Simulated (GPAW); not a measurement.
## O K ELNES/XANES of fluorite (ZrO2)₁₋ₓ(TiO2)ₓ at x = 0.125 from DFT

What does the O K edge look like in fluorite (ZrO2)₁₋ₓ(TiO2)ₓ at x = 0.125?

Main program and level: GPAW 26.7.0; X-ray absorption from dipole matrix elements to empty bands, plane-wave PAW PBE.

### Step 1. The structure

The cell holds 24 atoms: 7 Zr, 16 O and 1 Ti. Cell: a = 10.123 Å, b = 5.061 Å, c = 5.061 Å, α = 90.0°, β = 90.0°, γ = 90.0°. 24-atom fluorite cell, 1 of 8 Zr sites taken by Ti at random, lattice constants typed for the ends and interpolated (Vegard).

Structure file:

```xyz
24
Lattice="10.1225 0.0000 0.0000 0.0000 5.0613 0.0000 0.0000 0.0000 5.0613" Properties=species:S:1:pos:R:3 pbc="T T T"
Zr    0.0019    5.0556    5.0578
O     1.2641    1.2463    1.2706
O     3.7762    3.7776    3.8017
Zr    0.0210    2.5296    2.5238
O     1.2548    3.7962    3.7922
O     3.7972    1.2563    1.2665
Zr    2.5361    5.0507    2.5504
O     3.8033    1.2568    3.7880
O     1.2750    3.7975    1.2567
Zr    2.5428    2.5367    5.0475
O     3.7923    3.7997    1.2836
O     1.2540    1.2592    3.7975
Ti    5.0671    5.0608    5.0600
O     6.3369    1.2557    1.2577
O     8.8581    3.7904    3.8018
Zr    5.0621    2.5261    2.5398
O     6.2828    3.8026    3.8197
O     8.8587    1.2777    1.2623
Zr    7.5891    0.0138    2.5343
O     8.8325    1.2408    3.7871
O     6.3410    3.8029    1.2729
Zr    7.5749    2.5292    5.0541
O     8.8483    3.8092    1.2688
O     6.3264    1.2820    3.7960
```

### Step 2. Relaxation

Bond lengths around the absorber set the edge shape, so the atoms are relaxed before any spectrum.

Contents of relax.py:

```python
import numpy as np
from ase import Atoms
from ase.parallel import parprint, paropen
from gpaw import GPAW, PW, FermiDirac, Mixer, MixerDif, setup_paths
from ase.optimize import BFGS

atoms = Atoms('ZrO2ZrO2ZrO2ZrO2TiO2ZrO2ZrO2ZrO2',
    cell=[[10.1225, 0, 0],
     [0, 5.06125, 0],
     [0, 0, 5.06125]],
    scaled_positions=[[0.000183, 0.998892, 0.999313],
     [0.124881, 0.246244, 0.251042],
     [0.373055, 0.746373, 0.75113],
     [0.002073, 0.49979, 0.498658],
     [0.12396, 0.750055, 0.749254],
     [0.375125, 0.248221, 0.250226],
     [0.250541, 0.997907, 0.50391],
     [0.375728, 0.248323, 0.748425],
     [0.125959, 0.750302, 0.248303],
     [0.251204, 0.501197, 0.997282],
     [0.37464, 0.750747, 0.253618],
     [0.123879, 0.248801, 0.750302],
     [0.500581, 0.999902, 0.999755],
     [0.626017, 0.248095, 0.248503],
     [0.87509, 0.748915, 0.751166],
     [0.500084, 0.499114, 0.501815],
     [0.620681, 0.751323, 0.754692],
     [0.875145, 0.252445, 0.249401],
     [0.74973, 0.002724, 0.500727],
     [0.872565, 0.245162, 0.748262],
     [0.626423, 0.751381, 0.251506],
     [0.748324, 0.499717, 0.998578],
     [0.874125, 0.752612, 0.250681],
     [0.624987, 0.253296, 0.750017]],
    pbc=True)
atoms.calc = GPAW(legacy_gpaw=True, mode=PW(500, force_complex_dtype=True), xc='PBE', setups={},
    kpts={'size': (2, 3, 3), 'gamma': True}, occupations=FermiDirac(0.08),
    charge=0, mixer=Mixer(0.1, 5, 50), maxiter=150,
    convergence={'density': 0.0001, 'eigenstates': 1e-6}, txt='relax.txt')
steps = []
opt = BFGS(atoms, logfile='-')
opt.attach(lambda: steps.append([atoms.get_potential_energy(), float(np.linalg.norm(atoms.get_forces(), axis=1).max())]))
done = opt.run(fmax=0.05, steps=30)
out = dict(done=bool(done), steps=steps, frac=atoms.get_scaled_positions().tolist())
import json
with paropen('out.json', 'w') as f:
    json.dump(out, f)
```

On the command line:

```
$ OMP_NUM_THREADS=1 mpirun -n 4 gpaw python relax.py
```

Numbers of over 12 decimals in the logs are rounded to 6 here.

Output:

```text
Input parameters:
  convergence: {density: 0.0001,
                eigenstates: 1e-06}
  kpts: {gamma: True,
         size: (2, 3, 3)}
  maxiter: 150
  mixer: {backend: pulay,
          beta: 0.1,
          method: separate,
          nmaxold: 5,
          weight: 50}
  mode: {ecut: 500.0,
         force_complex_dtype: True,
         name: pw}
  occupations: {fixmagmom: False,
                name: fermi-dirac,
[...]
22 O    -0.00981    0.05228   -0.02243
 23 O     0.06689   -0.03160   -0.02380
Step     Time          Energy          fmax
BFGS:    0 02:01:57     -213.874609        0.899295
BFGS:    1 02:02:22     -213.961118        0.657477
BFGS:    2 02:02:49     -214.037460        0.351609
BFGS:    3 02:03:09     -214.044675        0.236364
[...]
BFGS:   29 02:14:50     -215.610724        0.364807
BFGS:   30 02:15:21     -215.631238        0.105693
[key lines of the parts left out:]
Converged after 10 iterations.
Dipole moment: (0.445297, 0.082730, -0.223934) |e|*Ang
Free energy:   -215.631238
Fermi level: 9.35344
```

The job ended after 14 min (4 MPI ranks of INTEL XEON PLATINUM 8581C at 2.10GHz (Emerald Rapids), shared host; peak memory 0.36 GiB; 58 min of CPU time).

In 30 steps the energy fell by 1757 meV (energies extrapolated to zero smearing) and the largest force to 0.106 eV/Å, short of the goal but small enough for a spectrum. Atom 6 (O; the text counts from 1, the script from 0) is among those that moved most, by 0.38 Å.

### Step 3. Ground state of the crystal

A plain self-consistent run shows whether there is a gap, which decides the set-up of the core-hole run.

Contents of scf.py:

```python
import numpy as np
from ase import Atoms
from ase.parallel import parprint, paropen
from gpaw import GPAW, PW, FermiDirac, Mixer, MixerDif, setup_paths
from gpaw.test import gen
setup_paths.insert(0, '.')
gen('O', name='nch1s', xcname='PBE', corehole=(1, 0, 0), write_xml=True)
from gpaw.mpi import world
world.barrier()

atoms = Atoms('ZrO2ZrO2ZrO2ZrO2TiO2ZrO2ZrO2ZrO2',
    cell=[[10.1225, 0, 0],
     [0, 5.06125, 0],
     [0, 0, 5.06125]],
    scaled_positions=[[0.9991554, 0.9997413, 0.0002729],
     [0.1074583, 0.2348216, 0.240813],
     [0.3541474, 0.706813, 0.7085869],
     [0.0001444, 0.4996597, 0.5003135],
     [0.1073851, 0.765398, 0.7601732],
     [0.3540408, 0.2930852, 0.2924786],
     [0.2505457, 0.0007584, 0.5002585],
     [0.3945814, 0.2133755, 0.7868762],
     [0.1450556, 0.7304837, 0.2670581],
     [0.2514078, 0.5001719, 0.0005944],
     [0.3948827, 0.7870818, 0.214889],
     [0.1444905, 0.2704735, 0.7348879],
     [0.4996521, 0.9997963, 0.0002041],
     [0.604737, 0.2123676, 0.214428],
     [0.8551031, 0.7288805, 0.734019],
     [0.4995266, 0.4998971, 0.5015413],
     [0.6043476, 0.7866749, 0.7857174],
     [0.8550692, 0.2688075, 0.2656098],
     [0.7491349, 0.9991812, 0.4998042],
     [0.8917706, 0.2337413, 0.7587434],
     [0.6456484, 0.7061539, 0.2919686],
     [0.7476512, 0.4994097, 0.0003612],
     [0.8919349, 0.762998, 0.2409295],
     [0.6452136, 0.2927664, 0.7079763]],
    pbc=True)
atoms.calc = calc = GPAW(legacy_gpaw=True, mode=PW(500, force_complex_dtype=True), xc='PBE', setups={1: 'nch1s'},
    kpts={'size': (2, 3, 3), 'gamma': True}, occupations=FermiDirac(0.05),
    charge=0, mixer=Mixer(0.1, 5, 50), maxiter=150,
    convergence={'density': 0.0001, 'eigenstates': 1e-6}, txt='scf.txt')
energy = atoms.get_potential_energy() + calc.get_reference_energy()
ef = calc.get_fermi_level()
out = dict(energy=energy, fermi=ef, forces=atoms.get_forces().tolist())
parprint(f'all-electron energy {energy:.4f} eV, Fermi level {ef:.4f} eV')
ev = np.array([[calc.get_eigenvalues(k, s) for k in range(len(calc.get_ibz_k_points()))] for s in range(calc.get_number_of_spins())])
out['homo'], out['lumo'], out['counts'] = ev[ev < ef].max(), ev[ev > ef].min(), sorted(set((ev < ef).sum((0, 2)).tolist()))
out['filled'] = (ev[:, 0] < ef).sum(1).tolist()
import json
with paropen('out.json', 'w') as f:
    json.dump(out, f)
```

On the command line:

```
$ OMP_NUM_THREADS=1 mpirun -n 4 gpaw python scf.py
```

Output:

```text
Input parameters:
  convergence: {density: 0.0001,
                eigenstates: 1e-06}
  kpts: {gamma: True,
         size: (2, 3, 3)}
  maxiter: 150
  mixer: {backend: pulay,
          beta: 0.1,
          method: separate,
          nmaxold: 5,
          weight: 50}
  mode: {ecut: 500.0,
         force_complex_dtype: True,
         name: pw}
  occupations: {fixmagmom: False,
                name: fermi-dirac,
                width: 0.05}
  setups: {1: nch1s}
  xc: PBE

Initialize ...

[... PAW data sets ...]

Reference energy: -741132.649861  # eV

Spin-paired calculation

[... convergence settings ...]
Symmetries present (total): 1
  [... symmetry matrices ...]

18 k-points: 2 x 3 x 3 Monkhorst-Pack grid + [1/4,0.000000,0.000000]
10 k-points in the irreducible part of the Brillouin zone
       k-points in crystal coordinates                weights
   0:     0.00000000    0.00000000    0.00000000          1/18
   1:     0.00000000    0.00000000    0.33333333          2/18
   2:     0.00000000    0.33333333   -0.33333333          2/18
   3:     0.00000000    0.33333333    0.00000000          2/18
   4:     0.00000000    0.33333333    0.33333333          2/18
   5:     0.50000000    0.00000000    0.00000000          1/18
   6:     0.50000000    0.00000000    0.33333333          2/18
   7:     0.50000000    0.33333333   -0.33333333          2/18
   8:     0.50000000    0.33333333    0.00000000          2/18
   9:     0.50000000    0.33333333    0.33333333          2/18

Wave functions: Plane wave expansion
  Cutoff energy: 500.000 eV
  Number of coefficients (min, max): 6537, 6608
  Pulay-stress correction: 0.000000 eV/Ang^3 (de/decut=0.000000)
  Using FFTW library
  Wavefunction extrapolation:
    Improved wavefunction reuse through dual PAW basis

Occupation numbers: Fermi-Dirac:
  width: 0.0500  # eV

Eigensolver
   Davidson(niter=2)

Densities:
  Coarse grid: 54*27*27 grid
  Fine grid: 108*54*54 grid
  Total Charge: 0.000000

Density mixing:
  Method: separate
  Backend: pulay
  Linear mixing parameter: 0.1
  old densities: 5
  Width of damping distribution: 1.1
  Damping of long wavelength oscillations: 50

[... Hamiltonian set-up ...]
Number of atoms: 24
Number of atomic orbitals: 168
Number of bands in calculation: 120
Number of valence electrons: 192
Bands to converge: occupied

... initialized

Initializing position-dependent things.

Density initialized from atomic densities
Creating initial wave functions:
  120 bands from LCAO basis set

Positions:
   0 Zr    10.113951    5.059941    0.001381    ( 0.0000,  0.0000,  0.0000)
   1 O      1.087747    1.188491    1.218815    ( 0.0000,  0.0000,  0.0000)
   2 O      3.584857    3.577357    3.586335    ( 0.0000,  0.0000,  0.0000)
   3 Zr     0.001462    2.528903    2.532212    ( 0.0000,  0.0000,  0.0000)
   4 O      1.087006    3.873871    3.847427    ( 0.0000,  0.0000,  0.0000)
   5 O      3.583778    1.483377    1.480307    ( 0.0000,  0.0000,  0.0000)
   6 Zr     2.536149    0.003838    2.531933    ( 0.0000,  0.0000,  0.0000)
[...]
21 Zr     7.568099    2.527637    0.001828    ( 0.0000,  0.0000,  0.0000)
  22 O      9.028611    3.861724    1.219404    ( 0.0000,  0.0000,  0.0000)
  23 O      6.531175    1.481764    3.583245    ( 0.0000,  0.0000,  0.0000)

Unit cell:
           periodic     x           y           z      points  spacing
  1. axis:    yes   10.122500    0.000000    0.000000    54     0.1875
  2. axis:    yes    0.000000    5.061250    0.000000    27     0.1875
  3. axis:    yes    0.000000    0.000000    5.061250    27     0.1875

  Lengths:  10.122500   5.061250   5.061250
  Angles:   90.000000  90.000000  90.000000

Effective grid spacing dv^(1/3) = 0.1875

iter:   1  -245.686500
iter:   2  -229.435318   -0.45  -0.89
iter:   3  -215.619168   +0.22  -0.99
iter:   4  -215.679530   -1.25  -1.38
iter:   5  -216.534205   -1.62  -1.40
iter:   6  -216.086850   -0.82  -1.49
iter:   7  -215.931098   -2.22  -2.02
iter:   8  -215.739409   -2.63  -2.10
iter:   9  -215.700869   -2.82  -2.33
iter:  10  -215.686021c  -3.82  -2.31
iter:  11  -215.628307c  -2.27  -2.34
iter:  12  -215.632718c  -2.89  -3.01
iter:  13  -215.631586c  -4.16  -3.16
iter:  14  -215.630936c  -4.12  -3.20
iter:  15  -215.631312c  -4.47  -3.26
iter:  16  -215.631201c  -5.95  -3.56
iter:  17  -215.631164c  -4.60  -3.70
iter:  18  -215.631119c  -6.04c -3.78
iter:  19  -215.631121c  -6.95c -4.10c

Converged after 19 iterations.

Dipole moment: (0.444610, 0.082546, -0.224065) |e|*Ang

Energy contributions relative to reference atoms: (reference = -741132.649861)

Kinetic:       +192.570393
Potential:     -212.058596
External:        +0.000000
XC:            -197.714784
Entropy (-ST):   -0.000000
Local:           +1.571865
SIC:             +0.000000
--------------------------
Free energy:   -215.631121
Extrapolated:  -215.631121

Showing only first 2 kpts
 Kpt  Band  Eigenvalues  Occupancy
  0    94      7.53225    2.00000
  0    95      7.53703    2.00000
  0    96     11.14731    0.00000
  0    97     11.28227    0.00000

  1    94      7.44935    2.00000
  1    95      7.53426    2.00000
  1    96     11.18239    0.00000
  1    97     11.35821    0.00000

Fermi level: 8.93161

Gap: 3.610 eV
Transition (v -> c):
  (s=0, k=0, n=95, [0.00, 0.00, 0.00]) -> (s=0, k=0, n=96, [0.00, 0.00, 0.00])
No difference between direct/indirect transitions

Forces in eV/Ang:
  0 Zr    0.02439   -0.00604    0.02703
  1 O     0.05644    0.03257    0.02538
  2 O    -0.07662    0.04887   -0.02484
  3 Zr   -0.03258    0.00233    0.01833
  4 O     0.07133   -0.04173   -0.02271
  5 O    -0.03159    0.00013    0.04854
  6 Zr    0.00117   -0.03327    0.02509
[...]
21 Zr    0.03583   -0.01899   -0.00570
 22 O    -0.01399    0.04224   -0.02695
 23 O     0.05546   -0.03385   -0.02040
Scalar-relativistic atomic PBE calculation for O (Oxygen, Z=8)
Core hole in 1s state (1s occupation: 2.0)
300 radial gridpoints.
|------------------------------------------------|
|------------------------------------------------|
[... the atom generator's iteration count ...]

Energy contributions:
-------------------------
Kinetic:      +74.889487
XC:            -8.275248
Potential:   -141.614183
-------------------------
Total:        -74.999944

state      eigenvalue         ekin         rmax
-----------------------------------------------
1s^2.0 :   -18.913699    29.145489        0.129
2s^2.0 :    -0.880545     3.220963        0.871
2p^4.0 :    -0.331818     2.539146        0.819
-----------------------------------------------
(units: Bohr and Hartree)

Generating PAW setup
Kinetic energy of the core from tauc = 58.337696
Cutoffs:
rc(s)=1.300
rc(p)=1.130
rc(d)=1.170
rc(vbar)=1.300
rc(comp)=1.260
rc(nct)=1.300

Kinetic energy of the core states: 58.290978
Charge: 0.0
Core electrons: 2.0
Valence electrons: 6.0
Pseudo-core charge: 0.000736
Shape function alpha=6.299
Pseudo-electron charge 5.680117
state    eigenvalue         norm
--------------------------------
2s(2) :    -0.880545     1.081993
*s    :     0.119455
2p(4) :    -0.331818     0.878848
*p    :     0.668182
*d    :     0.000000
--------------------------------

Diagonalizing with gridspacing h=0.050

state   all-electron     PAW
-------------------------------
2s:      -0.880545    -0.881653
2p:      -0.331818    -0.335594
*d:                    0.049820
*f:                    0.077145
-------------------------------
all-electron energy -741348.2810 eV, Fermi level 8.9316 eV
```

Wall time 70 s (4 MPI ranks); peak memory 0.35 GiB.

The mesh shows a gap of 3.61 eV. The excited electron is kept all the same, so that all members of the series, with or without a gap, are treated alike.

### Step 4. Cell without a hole, the energy reference

The photon energy needs a difference of total energies, so the cell and mesh of the coming hole run are first run without a hole.

scf.py, as its differences from that of step 3:

```diff
@@ -40,3 +40,3 @@
 atoms.calc = calc = GPAW(legacy_gpaw=True, mode=PW(500, force_complex_dtype=True), xc='PBE', setups={1: 'nch1s'},
-    kpts={'size': (2, 3, 3), 'gamma': True}, occupations=FermiDirac(0.05),
+    kpts={'size': (2, 4, 4), 'gamma': True}, occupations=FermiDirac(0.02),
     charge=0, mixer=Mixer(0.1, 5, 50), maxiter=150,
```

Output:

```text
Input parameters:
  convergence: {density: 0.0001,
                eigenstates: 1e-06}
  kpts: {gamma: True,
         size: (2, 4, 4)}
  maxiter: 150
  mixer: {backend: pulay,
          beta: 0.1,
          method: separate,
          nmaxold: 5,
          weight: 50}
  mode: {ecut: 500.0,
         force_complex_dtype: True,
         name: pw}
  occupations: {fixmagmom: False,
                name: fermi-dirac,
[...]
2s(2) :    -0.880545     1.081993
*s    :     0.119455
2p(4) :    -0.331818     0.878848
*p    :     0.668182
*d    :     0.000000
--------------------------------

Diagonalizing with gridspacing h=0.050

state   all-electron     PAW
-------------------------------
2s:      -0.880545    -0.881653
2p:      -0.331818    -0.335594
*d:                    0.049820
*f:                    0.077145
-------------------------------
all-electron energy -741348.2846 eV, Fermi level 8.3424 eV
[key lines of the parts left out:]
Converged after 19 iterations.
Dipole moment: (0.444617, 0.082546, -0.224060) |e|*Ang
Free energy:   -215.634736
Fermi level: 8.34244
```

It took 2 min on 4 MPI ranks; peak memory 0.49 GiB.

Reference energy: -741348.285 eV with the cores included.

(Part 1 of 2 ends here.)

[Banner, clock and machine lines of the logs are left out without a mark of their own.]

[Logs are printed without paths, hosts, clocks, repeated set-up lines and the standing remarks that a program may print on its own settings, such as how far it seeks lower states.]

[Hosts, paths, dates, database ids (printed as entryN), source tags and the programs' standing remarks are cut or masked in the printed files.]

[Lists of maxima count a maximum above −3 eV only where it reaches 4 % of the highest in the window and stands out from its surroundings by 2 % of it (1.5 % where it reaches 55 %); shoulders and weaker maxima are passed over, and of the rest the first, up to two pre-edge ones and the few strongest are named.]
